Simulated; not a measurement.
# Ru(0001) + 1 ML S (hollow) / vacuum / Ru(0001) under bias, part 2 of 2

Wanted: I(V), the biased transmission and the potential profile of Ru(0001) + 1 ML S (hollow) / vacuum / Ru(0001).

unnamed code; plane-wave DFT, PBE, PAW files; relaxation of a short slab with its outermost layers held (the session's first sound run).

So far. Step 2 (Relaxation of a short slab): The largest force component on a free atom ends at 0.026 eV/Å, under the tolerance of 0.03, after 4 steps.

## (3) Under bias

Bulk layers are now laid under and over the relaxed middle, so that the leads repeat exactly. The density is solved on a 8×8 mesh with one point along the slab's normal, since vacuum closes the cell; the transmission takes a finer 18×18 mesh, because tunnelling weighs small parts of the zone. The current is taken at 300 K, and the energy step of 0.036 eV resolves that Fermi function; the density is filled with the wider smearing of 0.1 eV, which the coarser mesh needs. The outer part of each lead acts as a reservoir. Both signs of the bias are run because the two electrodes differ.

This step: plane-wave DFT, PBE, PAW files; density and current solved under bias between two reservoirs (Landauer), middle relaxed in a short slab, bulk layers laid on.

System of this step: Ru(0001) + 1 ML S (hollow) / vacuum / Ru(0001). The cell holds 24 atoms: 23 Ru and 1 S. Cell: a = 2.706 Å, b = 2.706 Å, c = 65.736 Å, α = 90.0°, β = 90.0°, γ = 120.0°. It derives from Ru. Regions: left lead, 13 atoms (12 Ru and 1 S); right lead, 11 atoms (11 Ru). Vacuum lies along c.

The input, input.yaml:

```yaml
crystal:
  lattice:
    - [2.7058, 0.0, 0.0]
    - [-1.3529, 2.3432915376, 0.0]
    - [0.0, 0.0, 65.7364039244]
  atoms:
    - { symbol: Ru, position: [0.3333333333, 0.6666666667, 0.106485898] }
    - { symbol: Ru, position: [0.0, 0.0, 0.1390546098] }
    - { symbol: Ru, position: [0.3333333333, 0.6666666667, 0.1716233217] }
    - { symbol: Ru, position: [0.0, 0.0, 0.2041920336] }
    - { symbol: Ru, position: [0.3333333333, 0.6666666667, 0.2367607455] }
    - { symbol: Ru, position: [0.0, 0.0, 0.2693294574] }
    - { symbol: Ru, position: [0.3333333333, 0.6666666667, 0.3018981693] }
    - { symbol: Ru, position: [0.0, 0.0, 0.3344668812] }
    - { symbol: Ru, position: [0.3333333333, 0.6666666667, 0.3670355931] }
    - { symbol: Ru, position: [0.0, 0.0, 0.3996043049] }
    - { symbol: Ru, position: [0.3333333333, 0.6666666667, 0.4320823069] }
    - { symbol: Ru, position: [0.0, 0.0, 0.4663754502] }
    - { symbol: S, position: [0.3333333333, 0.6666666667, 0.4929141331] }
    - { symbol: Ru, position: [0.0, 0.0, 0.5687520467] }
    - { symbol: Ru, position: [0.3333333333, 0.6666666667, 0.6003956951] }
    - { symbol: Ru, position: [0.0, 0.0, 0.6329644069] }
    - { symbol: Ru, position: [0.3333333333, 0.6666666667, 0.6655331188] }
    - { symbol: Ru, position: [0.0, 0.0, 0.6981018307] }
    - { symbol: Ru, position: [0.3333333333, 0.6666666667, 0.7306705426] }
    - { symbol: Ru, position: [0.0, 0.0, 0.7632392545] }
    - { symbol: Ru, position: [0.3333333333, 0.6666666667, 0.7958079664] }
    - { symbol: Ru, position: [0.0, 0.0, 0.8283766783] }
    - { symbol: Ru, position: [0.3333333333, 0.6666666667, 0.8609453902] }
    - { symbol: Ru, position: [0.0, 0.0, 0.893514102] }
kpoints:
  mp_grid: { grid: [8, 8, 1] }
hamiltonian:
  xc: pbe
scf:
  occupations: { method: fermi_dirac, width: 0.1 }
  max_iter: 80
output:
  current_voltage:
    leads: [[3, 5], [19, 21]]
    bias: [0.5, -0.5, 1.0, -1.0]
    kmesh: [18, 18]
    de: 0.036
    electrode_ends: [12, 13]
  write_potential: true
  write_density: true
  volumetric_format: npy
  elf: true
```

Command:

```bash
> dft run input.yaml --threads 4 --pin off --max-ram 15360MiB --backend cpu --events-out ev --progress --plain --runs-dir out
```

Numbers of over 12 decimals in the logs are rounded to 6 here.

The log of the run:

```text
[...]
Crystal: 24 atoms, lattice volume = 416.800 Å³
Basis set: ecut = 420 eV, 8229 PW (Γ)
Bands: 225, of which v1, the nominal top of the filled ones, is band 187 counted from 1 (186 counted from 0)
Symmetry: 6 space group operations
[...]
k-points: 10 of 64 (time reversal used)
[...]
SCF iter   1: F=—  HF=-136110.107040 eV  |F-HF|=—  |Δ(HF+E_count)|=         —  Δρ=3.36e-2  dr2=1.01e3  ethr=1.77e-3  ⟨swp⟩=6.9  Hψ=8818  notcnv=0  defer=13
[...]
SCF iter  10: F=-136108.887547 eV  HF=-136108.887547 eV  |F-HF|=1.04e-8  |Δ(HF+E_count)|=   2.48e-8  Δρ=1.95e-6  dr2=4.64e-8  ethr=2.67e-11  ⟨swp⟩=8.4  Hψ=6875  notcnv=0
SCF 1 converged in 10 iterations: F = -136108.887547 eV  dr2 = 4.64e-8
[...]
bias +0 V, iteration  1: dr2 3.48e-1 eV, mean Fermi level 16.9536 eV
bias +0 V, iteration  2: dr2 2.81e-2 eV, mean Fermi level 16.9599 eV
bias +0 V, iteration  3: dr2 2.77e-3 eV, mean Fermi level 16.9582 eV
bias +0 V, iteration  4: dr2 3.75e-4 eV, mean Fermi level 16.9587 eV
bias +0 V, iteration  5: dr2 1.30e-5 eV, mean Fermi level 16.9591 eV
bias +0 V, iteration  6: dr2 1.07e-6 eV, mean Fermi level 16.9591 eV
bias +0 V, iteration  7: dr2 1.40e-7 eV, mean Fermi level 16.9591 eV
bias +0 V, iteration  8: dr2 1.39e-8 eV, mean Fermi level 16.9592 eV
bias +0.5 V, iteration  1: dr2 6.21e2 eV, mean Fermi level 16.9665 eV
bias +0.5 V, iteration  2: dr2 1.13e2 eV, mean Fermi level 16.9548 eV
bias +0.5 V, iteration  3: dr2 5.34e-1 eV, mean Fermi level 16.9486 eV
bias +0.5 V, iteration  4: dr2 9.19e-3 eV, mean Fermi level 16.9471 eV
bias +0.5 V, iteration  5: dr2 6.77e-4 eV, mean Fermi level 16.9477 eV
bias +0.5 V, iteration  6: dr2 1.00e-4 eV, mean Fermi level 16.9473 eV
bias +0.5 V, iteration  7: dr2 3.51e-6 eV, mean Fermi level 16.9473 eV
bias +0.5 V, iteration  8: dr2 2.11e-7 eV, mean Fermi level 16.9473 eV
bias +0.5 V, iteration  9: dr2 5.37e-8 eV, mean Fermi level 16.9473 eV
bias -0.5 V, iteration  1: dr2 6.26e-3 eV, mean Fermi level 16.9712 eV
bias -0.5 V, iteration  2: dr2 5.07e-4 eV, mean Fermi level 16.9718 eV
bias -0.5 V, iteration  3: dr2 1.19e-5 eV, mean Fermi level 16.9721 eV
bias -0.5 V, iteration  4: dr2 1.80e-5 eV, mean Fermi level 16.9718 eV
bias -0.5 V, iteration  5: dr2 3.86e-7 eV, mean Fermi level 16.9719 eV
bias -0.5 V, iteration  6: dr2 1.27e-7 eV, mean Fermi level 16.9719 eV
bias -0.5 V, iteration  7: dr2 1.52e-8 eV, mean Fermi level 16.9719 eV
bias +1 V, iteration  1: dr2 1.27e-1 eV, mean Fermi level 16.9336 eV
bias +1 V, iteration  2: dr2 3.17e-2 eV, mean Fermi level 16.9348 eV
bias +1 V, iteration  3: dr2 5.76e-3 eV, mean Fermi level 16.9353 eV
bias +1 V, iteration  4: dr2 2.20e-4 eV, mean Fermi level 16.9354 eV
bias +1 V, iteration  5: dr2 2.61e-5 eV, mean Fermi level 16.9354 eV
bias +1 V, iteration  6: dr2 1.60e-5 eV, mean Fermi level 16.9350 eV
bias +1 V, iteration  7: dr2 2.91e-6 eV, mean Fermi level 16.9350 eV
bias +1 V, iteration  8: dr2 1.92e-7 eV, mean Fermi level 16.9351 eV
bias +1 V, iteration  9: dr2 5.18e-8 eV, mean Fermi level 16.9351 eV
bias -1 V, iteration  1: dr2 2.95e-2 eV, mean Fermi level 16.9831 eV
bias -1 V, iteration  2: dr2 6.87e-3 eV, mean Fermi level 16.9839 eV
bias -1 V, iteration  3: dr2 1.41e-4 eV, mean Fermi level 16.9846 eV
bias -1 V, iteration  4: dr2 2.10e-5 eV, mean Fermi level 16.9846 eV
bias -1 V, iteration  5: dr2 4.05e-5 eV, mean Fermi level 16.9842 eV
bias -1 V, iteration  6: dr2 6.74e-6 eV, mean Fermi level 16.9843 eV
bias -1 V, iteration  7: dr2 3.95e-7 eV, mean Fermi level 16.9844 eV
bias -1 V, iteration  8: dr2 3.11e-8 eV, mean Fermi level 16.9844 eV
transmission: 193 of 1924 steps passed
transmission: 385 of 1924 steps passed
[...]
transmission: 1961 of 1961 steps passed
[...]
SCF converged after 10 iterations
Free energy (F): -136108.887547 eV
[...]
Internal energy: -136108.218840 eV  (E = F + TS)
E sigma→0 (E₀):  -136108.553193 eV
Entropy (-TS):   -0.668707 eV (-27.863 meV/atom)
Fermi energy:    16.946159 eV
[...]
--- Band table (eV; the first three rows and the last of 10) ---
  k-point 0: bands = [... 183 lower, 15.7510, 15.7510, 15.9838, 15.9838, 16.0456, 16.0456, 16.1099, 16.3526, ... 34 higher]
  k-point 1: bands = [... 183 lower, 15.4875, 15.5348, 15.5897, 15.6155, 15.7816, 15.8855, 15.9071, 15.9226, ... 34 higher]
  k-point 2: bands = [... 183 lower, 16.1832, 16.1973, 16.2228, 16.3221, 16.3430, 16.3879, 16.4587, 16.4626, ... 34 higher]
  k-point 9: bands = [... 183 lower, 17.4303, 17.6085, 17.6131, 17.6482, 17.8547, 17.8618, 17.8730, 17.8824, ... 34 higher]
--- Current–voltage curve ---
  leads      : [3, 5] from 7.00 to 28.40 and [19, 21] from 39.47 to 58.74 Å, reservoirs outside 20.62 and 46.47
  electrodes : end at 32.40 and 37.39 Å
  density    : 249 bands, filled at a thermal energy of 1.000e-1 eV; current at 300 K
  bias (V)   current (A)   every other point   every other energy   edges, levels   drop (V)   electrons moved   misfit (meV)   iterations
        +0      0.0000e0            0.0000e0             0.0000e0        0.0000e0     +0.000            0.00e0           60.9   8
      +0.5     3.0882e-7           3.2913e-7            3.0765e-7       2.1274e-9     +0.495           7.02e-3           56.0   9
      -0.5    -2.9317e-7          -2.0662e-7           -2.9383e-7      2.4497e-10     -0.492          -6.98e-3           63.4   7
        +1     3.8114e-7           3.0357e-7            3.8020e-7       1.1452e-8     +0.991           1.44e-2           52.1   9
        -1    -7.2015e-7          -7.0262e-7           -7.1831e-7       3.8409e-8     -0.987          -1.42e-2           64.7   8
  At 0 V the conductance is 6.4429e-7 S, 1.0162e13 S/m².
```

Elapsed: 17 min, on 4 threads of Arm Neoverse V1, shared host; peak memory 2.9 GiB.

This step gave:

* free energy: -136108.8875 eV
* energy at zero smearing: -136108.5532 eV
* Fermi energy: 16.95 eV
* conductance at 0 V: 1.02e13 S/m²
* conductance at 0 V per cell: 0.008315 G₀
* current at 0.5 V: 3.09e-7 A
* voltage drop at 0.5 V: 0.4949 V
* current at -0.5 V: -2.93e-7 A
* voltage drop at -0.5 V: -0.4919 V
* current at 1 V: 3.81e-7 A
* voltage drop at 1 V: 0.9911 V
* current at -1 V: -7.20e-7 A
* voltage drop at -1 V: -0.9869 V
* cell area: 6.340 Å²
* I/V at the lowest positive bias, per cell: 0.007971 G₀

Cell area 6.340 Å². Table of current through one cell, I by bias:

| bias (V) | current through one cell, I (μA) |
| --- | --- |
| -1.000 | -0.720 |
| -0.500 | -0.293 |
| 0.000 | 0 |
| 0.500 | 0.309 |
| 1.000 | 0.381 |

Curves for up to five of the biases; the window between the two Fermi levels is ±V/2. Transmission per spin, zone mean against energy, zero at the mean Fermi level; read off at these points:

| energy (eV) | 0 V | 0.5 V | -0.5 V | 1 V | -1 V |
| --- | --- | --- | --- | --- | --- |
| -0.792 | - | - | - | 0.00571 | 0.00129 |
| -0.720 | - | - | - | 0.00692 | 0.00229 |
| -0.648 | - | - | - | 0.00418 | 0.00260 |
| -0.612 | - | - | - | 0.00392 | 0.00367 |
| -0.540 | - | 0.00644 | 0.00213 | 0.00760 | 0.00345 |
| -0.468 | - | 0.00528 | 0.00226 | 0.00526 | 0.00394 |
| -0.396 | - | 0.00681 | 0.00452 | 0.00390 | 0.00656 |
| -0.360 | - | 0.00505 | 0.00963 | 0.00345 | 0.00694 |
| -0.288 | 0.00419 | 0.00629 | 0.00769 | 0.00482 | 0.00390 |
| -0.216 | 0.00468 | 0.00856 | 0.00610 | 0.00348 | 0.00571 |
| -0.144 | 0.00443 | 0.00440 | 0.0127 | 0.00368 | 0.00940 |
| -0.108 | 0.00449 | 0.00605 | 0.00882 | 0.00380 | 0.0226 |
| -0.036 | 0.00500 | 0.00494 | 0.00468 | 0.0108 | 0.0127 |
| 0.000 | 0.0115 | 0.00793 | 0.00490 | 0.0256 | 0.00910 |
| 0.036 | 0.00957 | 0.00530 | 0.00460 | 0.00468 | 0.00969 |
| 0.108 | 0.00767 | 0.00389 | 0.00605 | 0.00308 | 0.0180 |
| 0.144 | 0.00850 | 0.00426 | 0.00624 | 0.00333 | 0.00737 |
| 0.216 | 0.00627 | 0.0243 | 0.0145 | 0.00415 | 0.00729 |
| 0.288 | 0.00567 | 0.0106 | 0.0130 | 0.0122 | 0.00850 |
| 0.360 | - | 0.00640 | 0.0101 | 0.00498 | 0.00716 |
| 0.396 | - | 0.00748 | 0.00877 | 0.00457 | 0.00548 |
| 0.468 | - | 0.00627 | 0.0103 | 0.0145 | 0.0286 |
| 0.540 | - | 0.00750 | 0.00915 | 0.0104 | 0.0149 |
| 0.612 | - | - | - | 0.0122 | 0.0138 |
| 0.648 | - | - | - | 0.00666 | 0.0126 |
| 0.720 | - | - | - | 0.00688 | 0.0149 |
| 0.792 | - | - | - | 0.00786 | 0.0150 |

Table of open channels of the leads at 0 V, zone mean by energy, zero at the Fermi level:

| energy (eV) | channels left | channels right |
| --- | --- | --- |
| -0.288 | 1.34 | 1.34 |
| -0.252 | 1.30 | 1.38 |
| -0.216 | 1.38 | 1.38 |
| -0.180 | 1.41 | 1.38 |
| -0.144 | 1.49 | 1.49 |
| -0.108 | 1.45 | 1.45 |
| -0.072 | 1.47 | 1.43 |
| -0.036 | 1.43 | 1.40 |
| 0.000 | 1.41 | 1.40 |
| 0.036 | 1.41 | 1.41 |
| 0.072 | 1.41 | 1.41 |
| 0.108 | 1.41 | 1.41 |
| 0.144 | 1.40 | 1.40 |
| 0.180 | 1.28 | 1.28 |
| 0.216 | 1.30 | 1.30 |
| 0.252 | 1.30 | 1.28 |
| 0.288 | 1.23 | 1.34 |

Hartree potential energy less that at 0 V, planar mean against z:

| z (Å) | 0.5 V (eV) | -0.5 V (eV) | 1 V (eV) | -1 V (eV) |
| --- | --- | --- | --- | --- |
| 5 | 0.220 | -0.220 | 0.440 | -0.440 |
| 10 | 0.238 | -0.238 | 0.476 | -0.475 |
| 15 | 0.238 | -0.237 | 0.475 | -0.473 |
| 20 | 0.237 | -0.233 | 0.473 | -0.466 |
| 25 | 0.234 | -0.233 | 0.471 | -0.470 |
| 30 | 0.229 | -0.230 | 0.470 | -0.469 |
| 35 | -0.111 | 0.103 | -0.211 | 0.213 |
| 40 | -0.257 | 0.256 | -0.523 | 0.519 |
| 45 | -0.259 | 0.258 | -0.520 | 0.519 |
| 50 | -0.259 | 0.261 | -0.520 | 0.522 |
| 55 | -0.263 | 0.262 | -0.524 | 0.525 |
| 60 | -0.261 | 0.262 | -0.524 | 0.524 |
| 65 | -0.0478 | 0.0459 | -0.101 | 0.0908 |

Valence density in the ca plane at fractional y = 0.667, with atoms of Ru and S within 0.2 Å of it. It is the smooth field of the valence electrons, not physical close to the nuclei.

Values in units of 1e0 e/Å³, 5 rows by 16 columns, each cell a mean:
```
0.4 0.3 1.1 1.1 0.3 0.4 0.5 1.6 0.4 0.3 0.0 0.0 0.1 0.8 1.3 0.4
1.1 0.7 0.7 0.7 0.8 1.1 0.4 0.9 0.6 0.5 0.1 0.0 0.0 0.5 0.8 0.7
5.3 3.2 0.4 0.4 3.3 5.2 0.4 0.4 0.9 0.9 0.2 0.0 0.0 0.2 0.4 2.8
6.4 3.9 0.3 0.3 4.0 6.3 0.4 0.4 0.9 0.8 0.2 0.0 0.0 0.2 0.3 3.4
2.1 1.2 0.6 0.6 1.3 2.0 0.4 0.7 0.7 0.7 0.1 0.0 0.0 0.4 0.6 1.1
```
Columns run along c (16.0 Å, from fractional 0.36 to 0.60 of the cell), rows up along a (2.7 Å). Atoms in or near the plane, at fractional coordinates: Ru at (0.37, 0.33), Ru at (0.43, 0.33), S at (0.49, 0.33), Ru at (0.60, 0.33).

ELF in the ca plane at fractional y = 0.667, with atoms of Ru and S within 0.2 Å of it. It is the smooth field of the valence electrons, not physical close to the nuclei.

Values, 5 rows by 16 columns, each cell a mean:
```
0.28 0.28 0.32 0.32 0.28 0.28 0.24 0.42 0.28 0.32 0.08 0.02 0.13 0.30 0.36 0.28
0.34 0.30 0.28 0.28 0.30 0.33 0.26 0.31 0.50 0.67 0.28 0.02 0.16 0.27 0.29 0.29
0.55 0.46 0.28 0.28 0.47 0.54 0.27 0.25 0.60 0.67 0.62 0.02 0.22 0.31 0.28 0.45
0.52 0.48 0.29 0.29 0.48 0.52 0.27 0.27 0.54 0.57 0.66 0.02 0.23 0.34 0.29 0.47
0.43 0.35 0.28 0.28 0.36 0.42 0.27 0.27 0.60 0.78 0.42 0.02 0.17 0.27 0.28 0.34
```
Columns run along c (16.0 Å, from fractional 0.36 to 0.60 of the cell), rows up along a (2.7 Å). Atoms in or near the plane, at fractional coordinates: Ru at (0.37, 0.33), Ru at (0.43, 0.33), S at (0.49, 0.33), Ru at (0.60, 0.33).

Electrostatic potential energy in the ca plane at fractional y = 0.667, with atoms of Ru and S within 0.2 Å of it. With pseudopotentials it is smooth inside the atoms' cores, unlike the true potential.

Ten even steps from '0' (-71 eV) to '9' (22 eV), each cell a mean:
```
99999986678999999986678999999999999997668999
99999986679999999986678999999999999997668999
87678988789987689988788887899999999998788987
62147999899852148999898755689999999999999973
40005999999720017999998555589999999999999850
40005999999720017999998556589999999999999850
62137999899852148999898655689999999999999973
86678988789986679988788877899999999998788987
```
Columns run along c (16.0 Å, from fractional 0.36 to 0.60 of the cell; values clipped at the 3rd and 97th percentile), rows up along a (2.7 Å). Atoms in or near the plane, at fractional coordinates: Ru at (0.37, 0.33), Ru at (0.43, 0.33), S at (0.49, 0.33), Ru at (0.60, 0.33).

The biased cycles converged, and the potential of a lead differs from one period to the next by at most 65 meV, more than the few hundredths of an eV wanted.

By hand: at 1 V the transmission averages 0.00583 per spin between −V/2 and V/2, so I ≈ G0 T V = 7.748×10⁻⁵ S × 0.00583 × 1 V = 4.5e-7 A, against 3.8e-7 A from the program's sum. The plain mean is rough: it gives the window sharp edges and knows nothing of levels between the steps.

## (4) Differences of the sweep

This step: plane-wave DFT, PBE, PAW files; density and current solved under bias between two reservoirs (Landauer), differences of the sweep.

dI/dV by differences against bias:

| bias (V) | dI/dV by differences (G0 a cell) |
| --- | --- |
| -0.750 | 0.0110 |
| -0.250 | 0.00757 |
| 0.250 | 0.00797 |
| 0.750 | 0.00187 |

Rectification, by row:

| \|V\| (V) | I(+V) / \|I(-V)\| |
| --- | --- |
| 0.5 | 1.053 |
| 1 | 0.5293 |

## (5) Summary of results

| Property | Result |
| --- | --- |
| conductance at 0 V | 1.0e13 S/m² |
| current density at -1 V | -1.14e13 A/m² |
| current density at -0.5 V | -4.62e12 A/m² |
| current density at 0.5 V | 4.87e12 A/m² |
| current density at 1 V | 6.01e12 A/m² |
| voltage drop at 1 V | 0.991 V |

The junction passes 6.0e12 A/m² at 1 V and has a conductance of 1.0e13 S/m² at 0 V. With 0.0083 G0 per surface cell the junction is in the tunnelling regime. 99.1 % of the bias falls between the cuts in the two leads at 1 V, the rest at the reservoirs. From 0.5 to 1 V in size, I/V changes by a factor of 0.62 on the positive branch (sublinear) and 1.2 on the negative one (superlinear). At ±1 V the current is 1.9 times larger when the upper lead has the higher Fermi level, and the half mesh gives the same sense (2.3). The leads' potential fails to repeat by up to 65 meV, more than the few hundredths of an eV wanted. On every other k-point the current differs by up to 30 % (at -0.5 V), so the mesh isn't converged. After relaxation the S layer stands 1.7 Å over the lower face and 5.0 Å under the upper one. A full monolayer in a 1×1 cell is an idealisation; many of these adsorbates order at lower coverage.

[Logs are printed without paths, hosts, clocks, repeated set-up lines and the standing remarks that a program may print on its own settings, such as how far it seeks lower states.]

[Hosts, paths, dates, database ids (printed as entryN), source tags and the programs' standing remarks are cut or masked in the printed files.]
